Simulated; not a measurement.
# Band gap of Ga2AsP (zincblende [001] superlattice) (P-4m2) from density functionals to GW, part 2 of 2

Wanted: a ladder of band gaps for Ga2AsP (zincblende [001] superlattice) (P-4m2), from density functionals to G0W0.

Density functionals, hybrids and G0W0, plane waves, PAW. Known limits of the many-body steps: finite bands, screening cutoff and k mesh; no spin-orbit coupling in G0W0; d shells not analysed; screening cutoff under 40 eV in some runs.

So far. Step 3 (PBEsol+SOC on the 6×6×4 mesh): Over mesh and listed points the gap is 0.964 eV, direct, at k = Γ. PBEsol+SOC against PBEsol: 0.964 − 1.040 = −0.076 eV, with the same mesh, set of files (read in its fully relativistic form for the spin-orbit run) and cutoff, and both edges at the same k points.

The structure was built from a prototype and need not be the compound's stable phase.

## Step 5: G0W0@PBEsol, 4×4×4 mesh, 165 empty bands, screening to 90 eV, PAW set soft_1 files

G0W0 replaces the xc potential by a self-energy built once from the orbitals of the start. Levels are corrected in the window of bands that the input names, at points of the mesh.

This step: G0W0 on PBEsol, plane waves, PAW; PAW set soft_1.

The input, input.yaml:

```yaml
crystal:
  lattice:
    - [3.9260928781, 0.0, 0.0]
    - [0.0, 3.9260928781, 0.0]
    - [0.0, 0.0, 5.5400331922]
  atoms:
    - { symbol: Ga, position: [0.0, 0.0, 0.1207339346] }
    - { symbol: As, position: [0.5, 0.0, 0.3795733141] }
    - { symbol: Ga, position: [0.5, 0.5, 0.6384126936] }
    - { symbol: P, position: [0.0, 0.5, 0.8795733141] }
kpoints:
  mp_grid: { grid: [4, 4, 4] }
hamiltonian:
  xc: pbesol
  pseudopotentials: { kind: paw, paw: { folder: soft_1 }, xc_functional: pbe }
scf:
  occupations: { method: fixed }
gw:
  n_empty_bands: 165
  ecut_chi: 90.0
  qp_bands: [v2, c2]
  qp_kpoints: band_edges
  screening: { model: contour_deformation }
```

Run with:

```
$ dft run input.yaml --threads 8 --pin off --max-ram 17510MiB --backend cpu --events-out ev --progress --plain --runs-dir out
```

Numbers of over 12 decimals in the logs are rounded to 6 here.

What it wrote:

```text
[...]
Crystal: 4 atoms, lattice volume = 85.395 Å³
Basis set: ecut = 420 eV, 1691 PW (Γ)
Bands: 28, of which v1, the nominal top of the filled ones, is band 23 counted from 1 (22 counted from 0)
Symmetry: 8 space group operations
[...]
k-points: 18 of 64 (time reversal used)
[...]
1    25      9.6624    -7.2452    -4.0853   -11.5551  0.7716     9.8882     9.8870  root
[...]
15    22      4.7597   -15.7794     2.1758   -13.1812  0.7352     4.3318     4.3374  root
    15    23      4.8721   -15.7764     2.0547   -13.2966  0.7422     4.4413     4.4470  root
    15    24      8.6276    -7.0691    -3.6514   -10.8553  0.7845     8.7627     8.7623  root
    15    25      9.1101    -8.0496    -3.7559   -12.0341  0.7777     9.3398     9.3387  root
[key lines of the parts left out:]
SCF converged after 9 iterations
Free energy (F): -13040.782541 eV
Fermi energy:    7.487566 eV
```

Elapsed: 31 s, on 8 threads of Arm Neoverse V2, shared host; peak memory 1.3 GiB; 3.4 min of CPU time.

This step gave:

* bands summed: 188
* RPA ε∞ on this mesh (eigenvalues): 19.08, 22.17, 22.17
* plane waves in the screening matrix: 157
* G0W0 gap over the corrected points: 1.613 eV
* k of the valence top: 0, 0, 0
* k of the conduction bottom: -0.5, -0.5, 0
* starting gap on the mesh: 1.033 eV
* Z at the valence top: 0.7620
* Z at the conduction bottom: 0.7845
* least direct G0W0 gap over the corrected points: 1.882 eV

Over 8 of 18 irreducible mesh points the G0W0 gap is 1.613 eV, from k = Γ to k = (-0.500, -0.500, 0.000). The PBEsol gap of this run on the mesh is 1.033 eV. Other states bound it: the two that bound the G0W0 gap lie 1.140 eV apart in PBEsol, so state for state the correction is 1.613 − 1.140 = +0.473 eV, while gap against gap it is 1.613 − 1.033 = +0.580 eV.

## Step 6: Gap and time by level

Each gap is the least one over the points named; times are wall times on shared hosts, not benchmarks. A G0W0 time includes the run's own self-consistent start. Runs with listed points see these and the mesh alone, so an edge that moves elsewhere is missed. Rows marked * are further runs, not shown as steps, whose inputs differ from the G0W0 step on the same start in the columns given; solver thresholds can differ too. Symmetry makes (0.500, 0.500, 0.000) and (-0.500, -0.500, 0.000) one point.

| level | mesh | files, cutoff | bands summed, screening | points | gap (eV) | valence top | conduction bottom | least direct gap (eV) | time |
| --- | --- | --- | --- | --- | --- | --- | --- | --- | --- |
| PBEsol | 6×6×4 | soft_1 PAW, 420 eV | - | mesh and path | 1.040 | Γ | Γ | 1.040 | 2.4 s |
| PBEsol+SOC | 6×6×4 | soft_1 PAW, 420 eV | - | mesh and listed points | 0.964 | Γ | Γ | 0.964 | 7.7 s |
| HSE06 | 4×4×4 | soft_1 PAW, 420 eV | - | mesh and listed points | 1.891 | Γ | (0.500, 0.500, 0.000) | 1.993 | 21 s |
| G0W0@PBEsol* | 4×4×4 | soft_1 PAW, 420 eV | 64, 36 eV | 9 of 18 irreducible mesh points | 1.373 | Γ | (-0.500, -0.500, 0.000) | 1.708 | 8.7 s |
| G0W0@PBEsol | 4×4×4 | soft_1 PAW, 420 eV | 188, 90 eV | 8 of 18 irreducible mesh points | 1.613 | Γ | (-0.500, -0.500, 0.000) | 1.882 | 31 s |

## Step 7: What came out

| Quantity | Value |
| --- | --- |
| PBEsol, over mesh and path | 1.040 eV |
| PBEsol+SOC, over mesh and listed points | 0.964 eV |
| HSE06, over mesh and listed points | 1.891 eV |
| G0W0@PBEsol (188 bands, 4×4×4), over 8 of 18 irreducible mesh points | 1.613 eV |
| known limits | finite bands, screening cutoff and k mesh; no spin-orbit coupling in G0W0; d shells not analysed; screening cutoff under 40 eV in some runs |

In words: The rows run from 0.964 eV (PBEsol+SOC) to 1.891 eV (HSE06). They differ in mesh, bands and screening cutoff of G0W0 and the points over which the gap was sought as well as in level, so only pairs that share these are like for like. PBEsol+SOC against PBEsol: 0.964 − 1.040 = −0.076 eV, with the same mesh, set of files (read in its fully relativistic form for the spin-orbit run) and cutoff, and both edges at the same k points. The spin-orbit run sees mesh and listed points alone, so its gap is an upper bound: the coupling can move an edge off these points, the more so as this crystal has no centre of inversion, and the change over the zone, its sign included where it is small, is not known. G0W0@PBEsol (188 bands, 4×4×4) moves the gap of its own start on the mesh by 1.613 − 1.033 = +0.580 eV, with other states at the edges (they lie 1.140 eV apart at the start). Both edges that PBEsol shows over mesh and path lie at k points where levels were corrected. G0W0 has the conduction bottom at another k point than that. Levels at other points were not corrected, so a lower G0W0 gap elsewhere in the zone is not ruled out. What spin-orbit coupling does to the G0W0 levels was not computed, so no sum with the G0W0 gap is formed. For G0W0@PBEsol: from 64 bands and 36 eV to 188 bands and 90 eV the gap moves by 1.613 − 1.373 = +0.240 eV; bands and screening cutoff rise together, so their parts are not told apart. Two runs can't test a law of convergence, so the limit is not known. The G0W0 runs are scalar-relativistic. One-shot GW is known to converge slowly in bands for compounds with shallow d shells. The cell holds Ga; the filling of the d shell and its place against the gap were not analysed here. No pair of G0W0 runs that differ in the mesh alone is shown (4×4×4 is a supercell whose nearest images lie 16 Å apart), so the error from the mesh is not known here. G0W0 is shown with one set of atomic data (soft_1 PAW), so the error from the files is not known here. A screening cutoff under 40 eV is crude: G0W0@PBEsol with 64 bands at 36 eV.

[Paths, hosts, dates, memory and timing lines, banners, echoed tables and standing remarks are left out of the program output.]

[Logs are printed without paths, hosts, clocks, repeated set-up lines and the standing remarks that a program may print on its own settings, such as how far it seeks lower states.]

[Runs of the session that timed out or met a known fault of the program may be left out.]

[Cells called generated may have been cut or substituted from an entry of the Crystallography Open Database or the Materials Project.]

[Hosts, paths, dates, database ids (printed as entryN), source tags and the programs' standing remarks are cut or masked in the printed files.]

[Where an RPA ε∞ is given, it is that of the G0W0 mesh and is not shown converged in it. Names of k-points follow the symmetry that the program found, which can be lower than the space group named. Band edges on a path are those of the sampled points; other points can move an edge, and change direct to indirect where valleys lie close.]

[Hybrid gaps are those of their k-mesh and are not shown converged in it.]
